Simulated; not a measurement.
# Transmission past a defect: (2,2) C nanotube, Al in place of one C, part 3 of 4

What does the defect do to the conductance?

DFT PBE, plane waves, PAW; relaxation of a wire's period (the session's first sound run).

So far, channels at the energy nearest the Fermi level, one spin: step 3 (bands of the perfect wire) 2.

### 4. Relaxation of the scattering region

This step: DFT PBE, plane waves, PAW; relaxation of a junction in a wire, ends held.

System of this step: (2,2) C nanotube, Al in place of one C. The cell holds 72 atoms: 71 C and 1 Al. Cell: a = 9.512 Å, b = 9.512 Å, c = 23.242 Å, α = 90.0°, β = 90.0°, γ = 90.0°. Regions: held atoms, 48 atoms (48 C); free atoms, 24 atoms (23 C and 1 Al). Vacuum lies along a and b. The structure's axis is c.

24 atoms at the defect are free to relax, while 48 stay where the perfect wire has them, so that the ends still repeat as a lead. The cutoff is set under the files' recommended one to save time.

Contents of input.yaml:

```yaml
crystal:
  lattice:
    - [9.512, 0.0, 0.0]
    - [0.0, 9.512, 0.0]
    - [0.0, 0.0, 23.241624588]
  atoms:
    - { symbol: C, position: [0.620001145, 0.586690418, 0.0] }
    - { symbol: C, position: [0.636341847, 0.442004633, 0.0] }
    - { symbol: C, position: [0.413309582, 0.620001145, 0.055555556] }
    - { symbol: C, position: [0.557995367, 0.636341847, 0.055555556] }
    - { symbol: C, position: [0.442004633, 0.363658153, 0.055555556] }
    - { symbol: C, position: [0.586690418, 0.379998855, 0.055555556] }
    - { symbol: C, position: [0.363658153, 0.557995367, 0.0] }
    - { symbol: C, position: [0.379998855, 0.413309582, 0.0] }
    - { symbol: C, position: [0.620001145, 0.586690418, 0.111111111] }
    - { symbol: C, position: [0.636341847, 0.442004633, 0.111111111] }
    - { symbol: C, position: [0.413309582, 0.620001145, 0.166666667] }
    - { symbol: C, position: [0.557995367, 0.636341847, 0.166666667] }
    - { symbol: C, position: [0.442004633, 0.363658153, 0.166666667] }
    - { symbol: C, position: [0.586690418, 0.379998855, 0.166666667] }
    - { symbol: C, position: [0.363658153, 0.557995367, 0.111111111] }
    - { symbol: C, position: [0.379998855, 0.413309582, 0.111111111] }
    - { symbol: C, position: [0.620001145, 0.586690418, 0.222222222] }
    - { symbol: C, position: [0.636341847, 0.442004633, 0.222222222] }
    - { symbol: C, position: [0.413309582, 0.620001145, 0.277777778] }
    - { symbol: C, position: [0.557995367, 0.636341847, 0.277777778] }
    - { symbol: C, position: [0.442004633, 0.363658153, 0.277777778] }
    - { symbol: C, position: [0.586690418, 0.379998855, 0.277777778] }
    - { symbol: C, position: [0.363658153, 0.557995367, 0.222222222] }
    - { symbol: C, position: [0.379998855, 0.413309582, 0.222222222] }
    - { symbol: C, position: [0.620001145, 0.586690418, 0.333333333] }
    - { symbol: C, position: [0.636341847, 0.442004633, 0.333333333] }
    - { symbol: C, position: [0.413309582, 0.620001145, 0.388888889] }
    - { symbol: C, position: [0.557995367, 0.636341847, 0.388888889] }
    - { symbol: C, position: [0.442004633, 0.363658153, 0.388888889] }
    - { symbol: C, position: [0.586690418, 0.379998855, 0.388888889] }
    - { symbol: C, position: [0.363658153, 0.557995367, 0.333333333] }
    - { symbol: C, position: [0.379998855, 0.413309582, 0.333333333] }
    - { symbol: Al, position: [0.620001145, 0.586690418, 0.444444444], spin: 0.3 }
    - { symbol: C, position: [0.636341847, 0.442004633, 0.444444444] }
    - { symbol: C, position: [0.413309582, 0.620001145, 0.5] }
    - { symbol: C, position: [0.557995367, 0.636341847, 0.5] }
    - { symbol: C, position: [0.442004633, 0.363658153, 0.5] }
    - { symbol: C, position: [0.586690418, 0.379998855, 0.5] }
    - { symbol: C, position: [0.363658153, 0.557995367, 0.444444444] }
    - { symbol: C, position: [0.379998855, 0.413309582, 0.444444444] }
    - { symbol: C, position: [0.620001145, 0.586690418, 0.555555556] }
    - { symbol: C, position: [0.636341847, 0.442004633, 0.555555556] }
    - { symbol: C, position: [0.413309582, 0.620001145, 0.611111111] }
    - { symbol: C, position: [0.557995367, 0.636341847, 0.611111111] }
    - { symbol: C, position: [0.442004633, 0.363658153, 0.611111111] }
    - { symbol: C, position: [0.586690418, 0.379998855, 0.611111111] }
    - { symbol: C, position: [0.363658153, 0.557995367, 0.555555556] }
    - { symbol: C, position: [0.379998855, 0.413309582, 0.555555556] }
    - { symbol: C, position: [0.620001145, 0.586690418, 0.666666667] }
    - { symbol: C, position: [0.636341847, 0.442004633, 0.666666667] }
    - { symbol: C, position: [0.413309582, 0.620001145, 0.722222222] }
    - { symbol: C, position: [0.557995367, 0.636341847, 0.722222222] }
    - { symbol: C, position: [0.442004633, 0.363658153, 0.722222222] }
    - { symbol: C, position: [0.586690418, 0.379998855, 0.722222222] }
    - { symbol: C, position: [0.363658153, 0.557995367, 0.666666667] }
    - { symbol: C, position: [0.379998855, 0.413309582, 0.666666667] }
    - { symbol: C, position: [0.620001145, 0.586690418, 0.777777778] }
    - { symbol: C, position: [0.636341847, 0.442004633, 0.777777778] }
    - { symbol: C, position: [0.413309582, 0.620001145, 0.833333333] }
    - { symbol: C, position: [0.557995367, 0.636341847, 0.833333333] }
    - { symbol: C, position: [0.442004633, 0.363658153, 0.833333333] }
    - { symbol: C, position: [0.586690418, 0.379998855, 0.833333333] }
    - { symbol: C, position: [0.363658153, 0.557995367, 0.777777778] }
    - { symbol: C, position: [0.379998855, 0.413309582, 0.777777778] }
    - { symbol: C, position: [0.620001145, 0.586690418, 0.888888889] }
    - { symbol: C, position: [0.636341847, 0.442004633, 0.888888889] }
    - { symbol: C, position: [0.413309582, 0.620001145, 0.944444444] }
    - { symbol: C, position: [0.557995367, 0.636341847, 0.944444444] }
    - { symbol: C, position: [0.442004633, 0.363658153, 0.944444444] }
    - { symbol: C, position: [0.586690418, 0.379998855, 0.944444444] }
    - { symbol: C, position: [0.363658153, 0.557995367, 0.888888889] }
    - { symbol: C, position: [0.379998855, 0.413309582, 0.888888889] }
magnetization:
  spin_polarized: true
kpoints:
  mp_grid: { grid: [1, 1, 1] }
scf:
  occupations: { method: fermi_dirac, width: 0.1 }
hamiltonian:
  xc: pbe
relax:
  constraints:
    - { sites: [0, 1, 2, 3, 4, 5, 6, 7, 8, 9, 10, 11, 12, 13, 14, 15, 16, 17, 18, 19, 20, 21, 22, 23, 48, 49, 50, 51, 52, 53, 54, 55, 56, 57, 58, 59, 60, 61, 62, 63, 64, 65, 66, 67, 68, 69, 70, 71] }
  f_tol: 0.07
  max_steps: 30
basis:
  ecutwfc: "340 eV"
```

Run with:

```sh
dft run input.yaml --threads 8 --pin off --max-ram 16384MiB --backend cpu --events-out ev --progress --plain --runs-dir out
```

Numbers of over 12 decimals in the logs are rounded to 6 here.

Output:

```text
[...]
Warning: crystal.symmetry: narrowed to the stabiliser of the relax constraints — unitary ops 2 → 1; lowered at sites 18, 19, 20, 21, 42, 43, 44, 45 (the operations that carried what is held of a site onto what its image site leaves free; the constrained walk keeps no symmetry that its constraints do not admit)
[...]
Crystal: 72 atoms, lattice volume = 2102.859 Å³
Basis set: ecut = 340 eV, 29909 PW (Γ), exchange–correlation on 120×120×288 points (8 copies of the dense FFT grid, shifted against one another)
Bands: 216, of which v1, the nominal top of the filled ones, is band 144 counted from 1 (143 counted from 0)
Symmetry: 1 space group operations
k-points: 1
[...]
Starting moments: Σ|m| = 0.3 μB on 1 of 72 sites
[...]
SCF iter   1: F=—  HF=-18305.932688 eV  |F-HF|=—  |Δ(HF+E_count)|=         —  Δρ=3.70e-2 (↑3.68e-2 ↓3.70e-2)  dr2=1.38e2  dr2_m=5.18e-3  M=0.004 μB ∫|m|=0.045 μB  β_m=0.30  ethr=3.10e-3  ⟨swp⟩=8.0  Hψ=2630  notcnv=0  defer=54
[...]
spin=Collinear: Resta preconditioning applied to the charge; magnetization (m = ρ↑ − ρ↓) channel mixes plain (no charge-response kernel on spin).
SCF iter   2: F=—  HF=-18277.753742 eV  |F-HF|=—  |Δ(HF+E_count)|=    2.82e1  Δρ=2.23e-2 (↑2.23e-2 ↓2.23e-2)  dr2=8.52e1  dr2_m=2.38e-3  M=0.015 μB ∫|m|=0.045 μB  β_m=0.30  ethr=3.10e-3  ⟨swp⟩=3.0  Hψ=910  notcnv=0  defer=86
[...]
SCF iter   7: F=—  HF=-18262.373459 eV  |F-HF|=—  |Δ(HF+E_count)|=   4.91e-2  Δρ=1.85e-3 (↑1.85e-3 ↓1.85e-3)  dr2=7.69e-1  dr2_m=9.28e-5  M=0.012 μB ∫|m|=0.021 μB  β_m=0.30  ethr=4.98e-4  ⟨swp⟩=8.0  Hψ=520  notcnv=0  defer=74
[...]
spin-set hold released at iteration 7 (site moments contracting): the magnetisation degrees of freedom join the quasi-Newton model from the next iteration; the mixer history was flushed
SCF iter   8: F=—  HF=-18262.974141 eV  |F-HF|=—  |Δ(HF+E_count)|=   6.01e-1  Δρ=4.20e-3 (↑4.17e-3 ↓4.20e-3)  dr2=1.87e1  dr2_m=5.85e-5  M=0.007 μB ∫|m|=0.015 μB  β_m=0.09  ethr=2.68e-4  ⟨swp⟩=5.0  Hψ=615  notcnv=0  defer=73  recentre
[...]
SCF iter  16: F=-18262.348070 eV  HF=-18262.348073 eV  |F-HF|=2.76e-6  |Δ(HF+E_count)|=   4.01e-6  Δρ=1.32e-5 (↑1.16e-5 ↓1.32e-5)  dr2=1.44e-5  dr2_m=2.68e-7  M=0.012 μB ∫|m|=0.018 μB  ethr=3.48e-8  ⟨swp⟩=2.0  Hψ=1069  notcnv=0
WARN: the starting moments were not kept: the SCF closed with an absolute magnetisation of 1.8e-2 μB, where they sum to 0.3 μB in size (1 site). That is at most 0.1 of that sum. Measured as dr2_m measures the in/out step, that magnetisation stands 2.3e-5 eV from none, at or under the dr2_threshold of 1.0e-4 eV: it is no larger than a step whose dr2_m would equal this threshold. The system may hold no moment; this SCF [...]
SCF 1 converged in 16 iterations: F = -18262.348070 eV  dr2 = 1.44e-5
[...]
relax step   1: F+E_penalty+E_count = -18262.34806985 eV  Δ(F+E_penalty+E_count) = +0.000e0 eV  max|allowed force component| = 3.189e1 eV/Å  Δτ_max = 0.0000 Å  (16 SCF iters, dr2 threshold 1.00e-4 eV, accepted)
[...]
Starting moments: Σ|m| = 0.3 μB on 1 of 72 sites; this step starts from the density that it was given
[...]
SCF iter   1: F=—  HF=-18271.565333 eV  |F-HF|=—  |Δ(HF+E_count)|=         —  Δρ=6.05e-3 (↑6.03e-3 ↓6.05e-3)  dr2=4.53e0  dr2_m=1.10e-4  M=0.005 μB ∫|m|=0.019 μB  β_m=0.30  ethr=1.59e-3  ⟨swp⟩=1.0  Hψ=2432  notcnv=0  defer=72
[...]
spin=Collinear: LDOS preconditioning applied to the charge; magnetization (m = ρ↑ − ρ↓) channel mixes plain (no charge-response kernel on spin).
SCF iter   2: F=—  HF=-18270.933349 eV  |F-HF|=—  |Δ(HF+E_count)|=   6.32e-1  Δρ=3.68e-3 (↑3.67e-3 ↓3.68e-3)  dr2=1.68e0  dr2_m=5.99e-5  M=0.006 μB ∫|m|=0.017 μB  β_m=0.50  ethr=1.58e-3  ⟨swp⟩=2.0  Hψ=360  notcnv=0  defer=72
[...]
SCF iter   8: F=-18270.669814 eV  HF=-18270.669816 eV  |F-HF|=1.79e-6  |Δ(HF+E_count)|=   1.79e-5  Δρ=8.68e-6 (↑8.68e-6 ↓8.64e-6)  dr2=1.06e-5  dr2_m=5.96e-9  M=0.006 μB ∫|m|=0.010 μB  ethr=1.94e-8  ⟨swp⟩=3.0  Hψ=1012  notcnv=0
the starting moments were not kept: the SCF closed with an absolute magnetisation of 9.8e-3 μB, where they sum to 0.3 μB in size (1 site). That is at most 0.1 of that sum. Measured as dr2_m measures the in/out step, that magnetisation stands 4.8e-6 eV from none, at or under the dr2_threshold of 1.0e-4 eV: it is no larger than a step whose dr2_m would equal this threshold.
SCF 2 converged in 8 iterations: F = -18270.669814 eV  dr2 = 1.06e-5
[...]
relax step   2: F+E_penalty+E_count = -18270.66981449 eV  Δ(F+E_penalty+E_count) = -8.322e0 eV  max|allowed force component| = 1.476e1 eV/Å  Δτ_max = 0.1883 Å  (8 SCF iters, dr2 threshold 1.00e-4 eV, accepted)
[...]
SCF iter   7: F=-18274.221285 eV  HF=-18274.221289 eV  |F-HF|=4.09e-6  |Δ(HF+E_count)|=   5.67e-5  Δρ=1.39e-5 (↑1.33e-5 ↓1.39e-5)  dr2=2.55e-5  dr2_m=1.36e-8  M=0.001 μB ∫|m|=0.003 μB  ethr=3.48e-8  ⟨swp⟩=2.0  Hψ=1151  notcnv=0
[...]
SCF 3 converged in 7 iterations: F = -18274.221285 eV  dr2 = 2.55e-5
[...]
relax step   3: F+E_penalty+E_count = -18274.22128473 eV  Δ(F+E_penalty+E_count) = -3.551e0 eV  max|allowed force component| = 4.929e0 eV/Å  Δτ_max = 0.1947 Å  (7 SCF iters, dr2 threshold 1.00e-4 eV, accepted)
[...]
relax step   4: F+E_penalty+E_count = -18274.79621447 eV  Δ(F+E_penalty+E_count) = -5.749e-1 eV  max|allowed force component| = 1.262e0 eV/Å  Δτ_max = 0.2000 Å  (7 SCF iters, dr2 threshold 1.00e-4 eV, accepted)
[...]
relax step   5: F+E_penalty+E_count = -18274.94263747 eV  Δ(F+E_penalty+E_count) = -1.464e-1 eV  max|allowed force component| = 6.756e-1 eV/Å  Δτ_max = 0.0675 Å  (6 SCF iters, dr2 threshold 1.00e-4 eV, accepted)
[...]
relax step   6: F+E_penalty+E_count = -18274.96764805 eV  Δ(F+E_penalty+E_count) = -2.501e-2 eV  max|allowed force component| = 2.249e-1 eV/Å  Δτ_max = 0.0453 Å  (5 SCF iters, dr2 threshold 2.99e-5 eV, accepted)
[...]
relax step   7: F+E_penalty+E_count = -18274.96428478 eV  Δ(F+E_penalty+E_count) = +3.363e-3 eV  max|allowed force component| = 1.592e-1 eV/Å  Δτ_max = 0.0154 Å  (6 SCF iters, dr2 threshold 5.60e-6 eV, rejected (line search))
[...]
SCF 9 converged in 10 iterations: F = -18274.971284 eV  dr2 = 1.02e-10
relax step   9: F+E_penalty+E_count = -18274.97128405 eV  Δ(F+E_penalty+E_count) = -1.164e-3 eV  max|allowed force component| = 2.526e-2 eV/Å  Δτ_max = 0.0186 Å  (10 SCF iters, accepted)
SCF converged after 10 iterations
Magnetization: -0.0001 μB (143.4999 up, 143.5001 down)
Absolute magnetization: 0.0006 μB (∫|ρ↑−ρ↓|, with the PAW one-centre terms)
[...]
Per-site moments (μB) at R_I (Å): [(5.915544993561088e-7, 0.571313), (2.2983027247649883e-7, 0.571313), (-2.9524285811119465e-7, 0.571313), (6.37717096877448e-7, 0.571313), (-5.80529493777264e-7, 0.571313), (6.475857457769671e-7, 0.571313), (6.642228605046174e-7, 0.571313), (5.4155698511552686e-8, 0.571313), (1.6322385877296616e-7, 0.571313), (5.300963624734363e-7, 0.571313), (9.138957328943275e-7, 0.571313), (-1.278 [...]
Free energy (F): -18274.971284 eV
[...]
Internal energy: -18274.318847 eV  (E = F + TS)
E sigma→0 (E₀):  -18274.645065 eV
Entropy (-TS):   -0.652437 eV (-9.062 meV/atom)
Fermi energy:    -0.816252 eV
[...]
--- Forces (eV/Å), atoms counted from 1 ---
  atom   1  C     -0.00667958     0.09013794    -0.01925304
  atom   2  C      0.01884356    -0.09139292     0.00042523
  atom   3  C     -0.06734773     0.00078550    -0.00059703
  atom   4  C      0.08465813     0.00690412     0.00170956
  atom   5  C     -0.10950714    -0.00413295    -0.00079897
  atom   6  C      0.12078223     0.00015272     0.00384735
  atom   7  C     -0.01417625     0.10625532     0.00675776
  atom   8  C     -0.00139643    -0.10559868     0.01512054
  atom   9  C     -0.03538439     0.14919398     0.00548959
  atom  10  C      0.03046282    -0.12564678    -0.00288628
  atom  11  C     -0.10785933    -0.01305515     0.01621060
  atom  12  C      0.10649714    -0.00069842    -0.09083845
  atom  13  C     -0.11383373     0.00260912     0.05747240
  atom  14  C      0.05595048    -0.01577079     0.03522353
  atom  15  C     -0.00608194     0.08556915     0.03239648
  atom  16  C     -0.00727605    -0.08549242    -0.01210714
  atom  17  C     -0.15867923     0.22099567    -0.14688265
  atom  18  C      0.03418248    -0.12557417     0.13262394
  atom  19  C     -0.17778117     0.15207525     0.47167355
  atom  20  C      0.37790782    -0.22205358    -1.83517732
  atom  21  C      0.08757178     0.01405568     0.77285637
  atom  22  C      0.04143318     0.12197337     0.16485419
  atom  23  C     -0.07191052    -0.01809737    -0.01153785
  atom  24  C     -0.02286796     0.01489660     0.08789730
  atom  25  C      0.00288521     0.00306900    -0.00417119
  atom  26  C     -0.00392333    -0.00139886    -0.00066465
  atom  27  C     -0.00367022     0.00487739    -0.01088598
  atom  28  C      0.00348157    -0.01396930     0.01150221
  atom  29  C      0.00507415     0.00391014     0.00191779
  atom  30  C     -0.00194476    -0.00743938    -0.01222623
  atom  31  C      0.00036233     0.00010675     0.00366146
  atom  32  C     -0.00280904    -0.00643099    -0.00498867
  atom  33  Al     0.00339088     0.00896129    -0.00082611
  atom  34  C     -0.00273320     0.02525768     0.00144673
  atom  35  C     -0.00508235     0.00430549     0.01093014
  atom  36  C      0.00512553    -0.01921154    -0.01260214
  atom  37  C      0.00496295     0.00632347    -0.00359871
  atom  38  C     -0.00177176    -0.00735230     0.01227735
  atom  39  C      0.00596489    -0.00234608     0.00094150
  atom  40  C     -0.00783157    -0.00447226    -0.00035725
[...]
atom  61  C     -0.09057361    -0.00648759     0.01554433
  atom  62  C      0.10758505    -0.00296578     0.00334695
  atom  63  C      0.00134442     0.08349947    -0.03307273
  atom  64  C     -0.01894430    -0.09641480    -0.01738008
  atom  65  C     -0.00015562     0.08511082     0.01575260
  atom  66  C      0.01499370    -0.08941439    -0.00050852
  atom  67  C     -0.11298735     0.00873335     0.00178716
  atom  68  C      0.11767305     0.00129344     0.00449187
  atom  69  C     -0.07807170    -0.02204345    -0.00493958
  atom  70  C      0.07602377     0.00151175    -0.00244453
  atom  71  C     -0.02033251     0.11193779    -0.00805786
  atom  72  C      0.00665991    -0.11537364    -0.01436391
  max |Σ_I F_I| component: 3.32e-5 eV/Å
--- Relaxed structure (9 steps of the walk, 8 accepted, 0 SCFs on fresh bases) ---
  F+E_penalty+E_count = -18274.97128405 eV   max|allowed force component| = 2.526e-2 eV/Å
  atoms:
    - { symbol: C, position: [0.620001, 0.586690418, -5.555553914281408e-11] }
    - { symbol: C, position: [0.636342, 0.442005, -5.555553914281408e-11] }
    - { symbol: C, position: [0.413310, 0.620001, 0.055556] }
    - { symbol: C, position: [0.557995, 0.636342, 0.055556] }
    - { symbol: C, position: [0.442005, 0.363658, 0.055556] }
    - { symbol: C, position: [0.586690418, 0.379999, 0.055556] }
    - { symbol: C, position: [0.363658, 0.557995, -5.555553914281408e-11] }
    - { symbol: C, position: [0.379999, 0.413310, -5.555553914281408e-11] }
    - { symbol: C, position: [0.620001, 0.586690418, 0.111111] }
    - { symbol: C, position: [0.636342, 0.442005, 0.111111] }
    - { symbol: C, position: [0.413310, 0.620001, 0.166667] }
    - { symbol: C, position: [0.557995, 0.636342, 0.166667] }
    - { symbol: C, position: [0.442005, 0.363658, 0.166667] }
    - { symbol: C, position: [0.586690418, 0.379999, 0.166667] }
    - { symbol: C, position: [0.363658, 0.557995, 0.111111] }
    - { symbol: C, position: [0.379999, 0.413310, 0.111111] }
    - { symbol: C, position: [0.620001, 0.586690418, 0.222222] }
    - { symbol: C, position: [0.636342, 0.442005, 0.222222] }
    - { symbol: C, position: [0.413310, 0.620001, 0.277778] }
    - { symbol: C, position: [0.557995, 0.636342, 0.277778] }
    - { symbol: C, position: [0.442005, 0.363658, 0.277778] }
    - { symbol: C, position: [0.586690418, 0.379999, 0.277778] }
    - { symbol: C, position: [0.363658, 0.557995, 0.222222] }
    - { symbol: C, position: [0.379999, 0.413310, 0.222222] }
    - { symbol: C, position: [0.619126, 0.586404, 0.330832] }
    - { symbol: C, position: [0.637225, 0.441605, 0.333881] }
    - { symbol: C, position: [0.422227, 0.631622, 0.387483] }
    - { symbol: C, position: [0.565561, 0.660539, 0.381438] }
    - { symbol: C, position: [0.441892, 0.369917, 0.390561] }
    - { symbol: C, position: [0.592859, 0.377015, 0.391337] }
    - { symbol: C, position: [0.365467, 0.562884, 0.334513] }
    - { symbol: C, position: [0.383990, 0.416679, 0.335162] }
    - { symbol: Al, position: [0.680148, 0.608904, 0.445059] }
    - { symbol: C, position: [0.666738, 0.400060, 0.444507] }
    - { symbol: C, position: [0.422718, 0.633217, 0.501283] }
    - { symbol: C, position: [0.565582, 0.663673, 0.508316] }
    - { symbol: C, position: [0.441971, 0.371289, 0.498373] }
    - { symbol: C, position: [0.593175, 0.379534, 0.497791] }
    - { symbol: C, position: [0.376554, 0.577597, 0.444446] }
    - { symbol: C, position: [0.383262, 0.428544, 0.444424] }
    - { symbol: C, position: [0.618477, 0.589749, 0.559234] }
[...]
- { symbol: C, position: [0.442005, 0.363658, 0.833333] }
    - { symbol: C, position: [0.586690418, 0.379999, 0.833333] }
    - { symbol: C, position: [0.363658, 0.557995, 0.777778] }
    - { symbol: C, position: [0.379999, 0.413310, 0.777778] }
    - { symbol: C, position: [0.620001, 0.586690418, 0.888889] }
    - { symbol: C, position: [0.636342, 0.442005, 0.888889] }
    - { symbol: C, position: [0.413310, 0.620001, 0.944444] }
    - { symbol: C, position: [0.557995, 0.636342, 0.944444] }
    - { symbol: C, position: [0.442005, 0.363658, 0.944444] }
    - { symbol: C, position: [0.586690418, 0.379999, 0.944444] }
    - { symbol: C, position: [0.363658, 0.557995, 0.888889] }
    - { symbol: C, position: [0.379999, 0.413310, 0.888889] }
```

It took 76 s on 8 threads of Arm Neoverse V1, shared host; peak memory 2.1 GiB.

Step by step:

```csv
step,energy less that of the first step (eV),largest force component (eV/Å)
1,0.0000,31.8862
2,-8.3217,14.7565
3,-11.8732,4.9293
4,-12.4481,1.2620
5,-12.5946,0.6756
6,-12.6196,0.2249
7,-12.6162,0.1592
8,-12.6221,0.1083
9,-12.6232,0.0253
```

Relaxation step 7 was tried and not accepted.

The atoms that moved most (Å):

```
atom     dx      dy      dz  length
Al33  0.572   0.211   0.014   0.610
 C34  0.289  -0.399   0.001   0.493
 C36  0.072   0.260   0.193   0.332
 C28  0.072   0.230  -0.173   0.297
 C39  0.123   0.186   0.000   0.223
 C35  0.089   0.126   0.030   0.157
 C40  0.031   0.145   0.000   0.148
 C27  0.085   0.111  -0.033   0.143
```

Numbers from this step:

```
energy at zero smearing : -18274.6451 eV
absolute moment         : 0 μB
```

The largest force component on a free atom ends at 0.025 eV/Å, under the limit of 0.07. Al ends nearest to C at 1.90 Å, C at 1.90 Å and C at 1.99 Å. 1 atom of the wire itself, hydrogen apart, moved by over 0.45 Å, up to 0.49 Å.

(Continued in part 4 of 4.)

[Logs are printed without paths, hosts, clocks, repeated set-up lines and the standing remarks that a program may print on its own settings, such as how far it seeks lower states.]

[Hosts, paths, dates, database ids (printed as entryN), source tags and the programs' standing remarks are cut or masked in the printed files.]
